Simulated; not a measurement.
**SrLiBr3 (built on the sites of a database entry of BaLiF3): phonons up a ladder of methods**

Which level is worth its cost for the vibrations of SrLiBr3 (built on the sites of a database entry of BaLiF3)?

Calculated with an electronic-structure code; DFT PBEsol, scalar-relativistic, plane waves, PAW, in the first sound run; inputs show where later runs differ.

The structure was built from a prototype and need not be the compound's stable phase.

## Step 1: The structure

The structure is cubic, space group Pm-3m (No. 221). The conventional cell has a = 4.156 Å, b = 4.156 Å, c = 4.156 Å, α = 90.00°, β = 90.00°, γ = 90.00°. Nearest to Sr lie 12 Br at 2.94 Å. Nearest to Li lie 6 Br at 2.08 Å. Nearest to Br lie 2 Li at 2.08 Å and 4 Sr at 2.94 Å. Farther neighbours and most contacts between anions are not listed.

## Step 2: Rough relaxation

A rough relaxation comes first, because large forces or stress need no tight tolerances yet.

input.yaml

```yaml
crystal:
  lattice:
    - [4.15644, 0.0, 0.0]
    - [0.0, 4.15644, 0.0]
    - [0.0, 0.0, 4.15644]
  atoms:
    - { symbol: Sr, position: [0.0, 0.0, 0.0] }
    - { symbol: Li, position: [0.5, 0.5, 0.5] }
    - { symbol: Br, position: [0.0, 0.5, 0.5] }
    - { symbol: Br, position: [0.5, 0.5, 0.0] }
    - { symbol: Br, position: [0.5, 0.0, 0.5] }
kpoints:
  mp_grid: { grid: [6, 6, 6] }
hamiltonian:
  xc: pbesol
scf:
  occupations: { method: gaussian, width: 0.1 }
output:
  forces: true
  stress: true
  eigenvalues: true
relax:
  adjacent_minimum: "off"
  f_tol: 0.05
  max_steps: 80
  cell: { stress_tol: 0.5 }
```

Command:

```
$ dft run input.yaml --threads 8 --pin off --max-ram 14336MiB --backend cpu --events-out ev --progress --plain --runs-dir out
```

Numbers of over 12 decimals in the logs are rounded to 6 here.

Output:

```text
The last accepted step is kept in <dir> (removed where the run ends without a failure and the disk answers)
Engine: dft, aarch64-unknown-linux-gnu
Pseudopotentials: kind: paw
Pseudopotential: Sr, paw, valence charge 10, recommended cutoff 420 eV (normal), Sr.paw
Pseudopotential: Li, paw, valence charge 3, recommended cutoff 420 eV (normal), Li.paw
[...]
cell:  # Å, volume = 126.3047 Å³
    - [5.017336, 0, 0]
    - [0, 5.017336, 0]
    - [0, 0, 5.017336]
  atoms:
    - { symbol: Sr, position: [0, 0, 0] }
    - { symbol: Li, position: [0.500000, 0.500000, 0.500000] }
    - { symbol: Br, position: [0, 0.500000, 0.500000] }
    - { symbol: Br, position: [0.500000, 0.500000, 0] }
    - { symbol: Br, position: [0.500000, 0, 0.500000] }
[key lines of the parts left out:]
SCF converged after 3 iterations
Free energy (F): -11913.247198 eV
Fermi energy:    5.943286 eV
P = ⅓ Tr σ = 0.1367 GPa (1.367 kbar)
```

Elapsed: 4.4 s, on 8 threads of Arm Neoverse V1, shared host; peak memory 0.53 GiB.

The steps of the relaxation:

```csv
step,energy less that of the first step (eV),largest force component (eV/Å),pressure (GPa),volume (Å³)
1,0.0000,0.0000,64.72,71.81
2,-3.3421,0.0000,35.42,82.83
3,-5.2804,0.0000,17.71,94.92
4,-6.2511,0.0000,6.88,108.14
5,-6.5330,0.0000,-0.12,122.92
6*,-6.6361,0.0000,1.08,122.92
7,-6.6484,0.0000,0.14,126.30
8*,-6.6488,0.0000,0.14,126.30
```

Relaxation steps marked * repeat the geometry before them on a plane-wave basis chosen anew for their cell, so energy and pressure can jump there.

The run keeps the 48 symmetry operations that it works with, so distortions that break them were not tested.

```csv
cell as run,before,after,change
a (Å),4.156,5.017,+20.7 %
b (Å),4.156,5.017,+20.7 %
c (Å),4.156,5.017,+20.7 %
volume (Å³/atom),14.36,25.26,+75.9 %
```

The relaxed structure:

```xyz
5
Lattice="5.0173 0.0000 0.0000 0.0000 5.0173 0.0000 0.0000 0.0000 5.0173" Properties=species:S:1:pos:R:3 pbc="T T T"
Sr    0.0000    0.0000    0.0000
Li    2.5087    2.5087    2.5087
Br    0.0000    2.5087    2.5087
Br    2.5087    2.5087    0.0000
Br    2.5087    0.0000    2.5087
```

Numbers from this step:

```yaml
pressure: 0.1367 GPa
gap_on_the_k_mesh: 2.750 eV
volume_per_atom: 25.26 Å³
direct_gap_on_mesh: 2.998 eV
```

In this step the volume went from 14.36 to 25.26 Å³/atom.

## Step 3: Relaxation

The cell and atoms are relaxed, since residual forces and stress would shift the frequencies.

input.yaml

```yaml
crystal:
  lattice:
    - [5.0173359748, 0.0, 0.0]
    - [0.0, 5.0173359748, 0.0]
    - [0.0, 0.0, 5.0173359748]
  atoms:
    - { symbol: Sr, position: [0.0, 0.0, 0.0] }
    - { symbol: Li, position: [0.5, 0.5, 0.5] }
    - { symbol: Br, position: [0.0, 0.5, 0.5] }
    - { symbol: Br, position: [0.5, 0.5, 0.0] }
    - { symbol: Br, position: [0.5, 0.0, 0.5] }
kpoints:
  mp_grid: { grid: [4, 4, 4] }
hamiltonian:
  xc: pbesol
scf:
  occupations: { method: gaussian, width: 0.02 }
output:
  forces: true
  stress: true
  eigenvalues: true
  write_density: true
  write_potential: true
  elf: true
  volumetric_format: npy
relax:
  adjacent_minimum: "off"
  f_tol: 0.005
  max_steps: 80
  cell: { stress_tol: 0.05 }
```

Output:

```text
[...]
Crystal: 5 atoms, lattice volume = 126.305 Å³
Basis set: ecut = 420 eV, 2517 PW (Γ), exchange–correlation on 72×72×72 points (8 copies of the dense FFT grid, shifted against one another)
Bands: 22, of which v1, the nominal top of the filled ones, is band 17 counted from 1 (16 counted from 0)
Symmetry: 48 space group operations
[...]
k-points: 10 of 64
[...]
SCF iter   1: F=—  HF=-11913.246485 eV  |F-HF|=—  |Δ(HF+E_count)|=         —  Δρ=2.42e-3  dr2=1.02e-2  ethr=1.77e-3  ⟨swp⟩=10.6  Hψ=1430  notcnv=0
[...]
SCF iter   6: F=-11913.246609 eV  HF=-11913.246609 eV  |F-HF|=1.34e-9  |Δ(HF+E_count)|=   8.36e-8  Δρ=1.49e-6  dr2=4.12e-9  ethr=2.94e-10  ⟨swp⟩=15.4  Hψ=1869  notcnv=0
SCF 1 converged in 6 iterations: F = -11913.246609 eV  dr2 = 4.12e-9
[...]
relax step   1: F+E_penalty+E_count = -11913.24660855 eV  Δ(F+E_penalty+E_count) = +0.000e0 eV  max|allowed force component| = 8.520e-30 eV/Å  Δτ_max = 0.0000 Å  P = +0.140 GPa  Ω = 126.305 Å³  (6 SCF iters, dr2 threshold 1.00e-7 eV, accepted)
Crystal: 5 atoms, lattice volume = 126.827 Å³
[...]
SCF iter   4: F=-11913.246796 eV  HF=-11913.246796 eV  |F-HF|=6.46e-9  |Δ(HF+E_count)|=   8.27e-9  Δρ=2.56e-6  dr2=7.70e-9  ethr=1.44e-10  ⟨swp⟩=10.0  Hψ=1915  notcnv=0
SCF 2 converged in 4 iterations: F = -11913.246796 eV  dr2 = 7.70e-9
relax step   2: F+E_penalty+E_count = -11913.24679629 eV  Δ(F+E_penalty+E_count) = -1.877e-4 eV  max|allowed force component| = 2.439e-30 eV/Å  Δτ_max = 0.0000 Å  P = +0.006 GPa  Ω = 126.827 Å³  energy of the carried Pulay correction = -4.905e-5 eV  (4 SCF iters, dr2 threshold 4.88e-8 eV, accepted)
[...]
SCF iter   4: F=-11913.246848 eV  HF=-11913.246848 eV  |F-HF|=2.55e-11  |Δ(HF+E_count)|=   2.09e-9  Δρ=1.90e-7  dr2=2.92e-11  ethr=1.00e-12  ⟨swp⟩=6.9  Hψ=1425  notcnv=0
SCF 3 converged in 4 iterations: F = -11913.246848 eV  dr2 = 2.92e-11
relax step   3: F+E_penalty+E_count = -11913.24684752 eV  Δ(F+E_penalty+E_count) = -5.123e-5 eV  max|allowed force component| = 3.813e-30 eV/Å  Δτ_max = 0.0000 Å  P = +0.006 GPa  Ω = 126.827 Å³  stress off target by 5.54e-3 GPa  SCF on the basis re-selected at this cell (its energy is not comparable with the rows above)  (4 SCF iters)
[...]
SCF converged after 4 iterations
Free energy (F): -11913.246848 eV
[...]
Internal energy: -11913.246848 eV  (E = F + TS)
E sigma→0 (E₀):  -11913.246848 eV
Fermi energy:    5.893288 eV
[...]
--- Stress (GPa, compression-positive) ---
        0.005535      -0.000000      -0.000000
       -0.000000       0.005535       0.000000
       -0.000000       0.000000       0.005535
  P = ⅓ Tr σ = 0.0055 GPa (0.055 kbar)
--- Band table (eV; the first three rows and the last of 10) ---
  k-point 0: bands = [... 13 lower, 3.4228, 4.2752, 4.2752, 4.2752, 7.2643, 8.0247, 8.0247, 8.9539, ... 1 higher]
  k-point 1: bands = [... 13 lower, 3.1743, 3.5467, 4.0686, 4.0686, 8.2658, 8.5252, 8.8564, 9.0984, ... 1 higher]
  k-point 2: bands = [... 13 lower, 2.8681, 2.8681, 3.9039, 3.9039, 9.1364, 9.2707, 9.7695, 9.8181, ... 1 higher]
  k-point 9: bands = [... 13 lower, 4.3333, 4.5221, 4.5221, 4.5221, 8.0207, 9.0672, 9.0672, 9.0672, ... 1 higher]
--- Relaxed structure (2 steps of the walk, 2 accepted, 1 SCFs on fresh bases) ---
[...]
cell:  # Å, volume = 126.8273 Å³
    - [5.024246, 0, 0]
    - [0, 5.024246, 0.0]
    - [0, 0.0, 5.024246]
  atoms:
    - { symbol: Sr, position: [0, 0, 0] }
    - { symbol: Li, position: [0.5, 0.5, 0.5] }
    - { symbol: Br, position: [0, 0.5, 0.5] }
    - { symbol: Br, position: [0.5, 0.5, 0] }
    - { symbol: Br, position: [0.5, 0, 0.5] }
```

Run time: 1.5 s. Hardware: 8 threads; peak memory 0.48 GiB.

Step by step:

```csv
step,energy less that of the first step (eV),largest force component (eV/Å),pressure (GPa),volume (Å³)
1,0.0000,0.0000,0.14,126.30
2,-0.0002,0.0000,0.01,126.83
3*,-0.0002,0.0000,0.01,126.83
```

Relaxation steps marked * repeat the geometry before them on a plane-wave basis chosen anew for their cell, so energy and pressure can jump there.

Forces are held to the 48 operations that the run works with; a distortion that breaks them can't arise in this run.

```csv
"conventional cell, symmetrised",before,after,change
a (Å),5.017,5.024,+0.1 %
b (Å),5.017,5.024,+0.1 %
c (Å),5.017,5.024,+0.1 %
volume (Å³/atom),25.26,25.37,+0.4 %
```

A gap read on the k-mesh alone can miss the band edges.

This step gave:

```yaml
pressure: 0.005535 GPa
gap_on_the_k_mesh: 2.742 eV
volume_per_atom: 25.37 Å³
direct_gap_on_mesh: 2.989 eV
```

Valence density in the ac plane at fractional y = 0.500, with atoms of Li and Br within 0.2 Å of it. It is the smooth field of the valence electrons, not physical close to the nuclei.

Values in e/Å³, 14 rows by 14 columns, each cell a mean:
```
0.0 0.0 0.1 0.2 0.6 1.1 0.8 0.6 1.0 0.9 0.3 0.1 0.0 0.0
0.0 0.0 0.1 0.1 0.3 0.8 1.1 1.1 1.0 0.6 0.2 0.1 0.0 0.0
0.1 0.1 0.1 0.1 0.2 0.4 0.6 0.7 0.5 0.3 0.1 0.1 0.1 0.1
0.4 0.3 0.2 0.1 0.1 0.1 0.2 0.2 0.2 0.1 0.1 0.1 0.2 0.3
0.9 0.7 0.4 0.2 0.1 0.1 0.1 0.2 0.1 0.1 0.1 0.3 0.6 0.9
0.9 1.1 0.8 0.3 0.1 0.1 1.1 1.9 0.4 0.1 0.2 0.5 1.0 1.0
0.2 0.9 1.0 0.4 0.2 0.4 4.4 7.3 1.9 0.2 0.2 0.7 1.1 0.6
0.6 1.1 0.9 0.4 0.1 0.3 2.6 4.4 1.1 0.1 0.2 0.6 1.1 0.8
1.1 1.0 0.6 0.2 0.1 0.1 0.3 0.4 0.1 0.1 0.1 0.4 0.8 1.1
0.6 0.5 0.3 0.1 0.1 0.1 0.1 0.2 0.1 0.1 0.1 0.2 0.3 0.6
0.2 0.2 0.1 0.1 0.1 0.2 0.4 0.4 0.3 0.2 0.1 0.1 0.1 0.2
0.1 0.1 0.1 0.1 0.3 0.6 0.9 1.0 0.8 0.4 0.2 0.1 0.1 0.1
0.0 0.0 0.1 0.2 0.5 1.0 1.1 0.9 1.1 0.7 0.3 0.1 0.0 0.0
0.0 0.0 0.1 0.2 0.6 1.1 0.6 0.2 0.9 0.9 0.4 0.1 0.0 0.0
```
Columns run along a (5.0 Å), rows up along c (5.0 Å). Atoms in or near the plane, at fractional coordinates: Li at (0.50, 0.50), Br at (0.00, 0.50), Br at (0.50, 0.00).

ELF in the ac plane at fractional y = 0.500, with atoms of Li and Br within 0.2 Å of it. It is the smooth field of the valence electrons, not physical close to the nuclei.

Values in units of 1e-1, 14 rows by 14 columns, each cell a mean:
```
0.3 0.5 2.2 6.1 8.3 7.6 2.2 0.8 4.8 8.5 7.6 4.3 1.0 0.3
1.3 0.8 1.0 3.7 7.3 8.6 7.8 7.2 8.3 8.3 5.9 2.1 0.7 1.0
5.0 3.3 1.3 1.4 4.3 7.5 8.6 8.7 8.2 6.2 2.7 1.0 2.1 4.3
7.9 7.1 4.4 1.6 1.5 3.8 5.7 6.0 5.1 2.5 1.2 2.7 5.9 7.6
8.3 8.5 7.6 4.6 1.4 0.7 0.9 1.0 0.8 0.8 2.5 6.2 8.3 8.5
3.3 6.8 8.6 7.3 2.7 0.5 4.0 5.8 1.9 0.8 5.1 8.2 8.3 4.8
0.1 3.5 8.5 8.1 3.2 1.6 9.0 9.8 5.8 1.0 6.0 8.7 7.2 0.8
0.7 5.0 8.6 7.8 3.1 1.0 7.4 9.0 4.0 0.9 5.7 8.6 7.8 2.2
6.9 8.3 8.3 6.1 1.9 0.3 1.0 1.6 0.5 0.7 3.8 7.5 8.6 7.6
8.5 8.0 6.2 2.7 1.1 1.9 3.1 3.2 2.7 1.4 1.5 4.3 7.3 8.3
6.6 5.2 2.4 1.1 2.7 6.1 7.8 8.1 7.3 4.6 1.6 1.4 3.7 6.1
2.7 1.6 0.9 2.4 6.2 8.3 8.6 8.5 8.6 7.6 4.4 1.3 1.0 2.2
0.5 0.5 1.6 5.2 8.0 8.3 5.0 3.5 6.8 8.5 7.1 3.3 0.8 0.5
0.2 0.5 2.7 6.6 8.5 6.9 0.7 0.1 3.3 8.3 7.9 5.0 1.3 0.3
```
Columns run along a (5.0 Å), rows up along c (5.0 Å). Atoms in or near the plane, at fractional coordinates: Li at (0.50, 0.50), Br at (0.00, 0.50), Br at (0.50, 0.00).

Electrostatic potential energy in the ac plane at fractional y = 0.500, with atoms of Li and Br within 0.2 Å of it. With pseudopotentials it is smooth inside the atoms' cores, unlike the true potential.

Ten even steps from '0' (-69 eV) to '9' (10 eV), each cell a mean:
```
99998400169999
99999743589999
99999988999999
99999999999999
67999998999986
03799876799951
00699854689830
01699865799840
35899988899974
89999999999998
99999999999999
99999866799999
99999510379999
99998300069999
```
Columns run along a (5.0 Å; values clipped at the 3rd and 97th percentile), rows up along c (5.0 Å). Atoms in or near the plane, at fractional coordinates: Li at (0.50, 0.50), Br at (0.00, 0.50), Br at (0.50, 0.00).

In this step the volume went from 25.26 to 25.37 Å³/atom.

## Step 4: Tight relaxation

Phonons need a cell at rest on their own settings, so the relaxation is repeated with tight tolerances on forces and stress, using the mesh and the filling of the phonon run that follows.

input.yaml

```yaml
crystal:
  lattice:
    - [5.0242462622, 0.0, 0.0]
    - [0.0, 5.0242462622, 0.0]
    - [0.0, 0.0, 5.0242462622]
  atoms:
    - { symbol: Sr, position: [0.0, 0.0, 0.0] }
    - { symbol: Li, position: [0.5, 0.5, 0.5] }
    - { symbol: Br, position: [0.0, 0.5, 0.5] }
    - { symbol: Br, position: [0.5, 0.5, 0.0] }
    - { symbol: Br, position: [0.5, 0.0, 0.5] }
kpoints:
  mp_grid: { grid: [4, 4, 4] }
hamiltonian:
  xc: pbesol
scf:
  occupations: { method: fixed }
output:
  forces: true
  stress: true
  eigenvalues: true
relax:
  adjacent_minimum: "off"
  f_tol: 0.001
  max_steps: 60
  cell: { stress_tol: 0.01 }
```

Output:

```text
[...]
Crystal: 5 atoms, lattice volume = 126.827 Å³
Basis set: ecut = 420 eV, 2517 PW (Γ), exchange–correlation on 72×72×72 points (8 copies of the dense FFT grid, shifted against one another)
Bands: 22, of which v1, the nominal top of the filled ones, is band 17 counted from 1 (16 counted from 0)
Symmetry: 48 space group operations
[...]
k-points: 10 of 64
[...]
cell:  # Å, volume = 126.8273 Å³
    - [5.0242462622, 0.0, 0.0]
    - [0.0, 5.0242462622, 0.0]
    - [0.0, 0.0, 5.0242462622]
  atoms:
    - { symbol: Sr, position: [0.0, 0.0, 0.0] }
    - { symbol: Li, position: [0.500000, 0.500000, 0.500000] }
    - { symbol: Br, position: [0.0, 0.500000, 0.500000] }
    - { symbol: Br, position: [0.500000, 0.500000, 0.0] }
    - { symbol: Br, position: [0.500000, 0.0, 0.500000] }
[key lines of the parts left out:]
SCF converged after 7 iterations
Free energy (F): -11913.246848 eV
Fermi energy:    4.522100 eV
P = ⅓ Tr σ = 0.0055 GPa (0.055 kbar)
```

Run time: 1.1 s. Hardware: 8 threads; peak memory 0.47 GiB; 6.3 s of CPU time.

Little changed from the start: no atom moved by 0.005 Å and no cell edge by 0.1 %.

This step gave:

```yaml
pressure: 0.005537 GPa
```

The forces vanish by symmetry and the pressure is 0.006 GPa, within the tolerances set. The cell now holds 25.37 Å³/atom.

[end of part 1 of 4]

[Logs are printed without paths, hosts, clocks, repeated set-up lines and the standing remarks that a program may print on its own settings, such as how far it seeks lower states.]

[Hosts, paths, dates, database ids (printed as entryN), source tags and the programs' standing remarks are cut or masked in the printed files.]
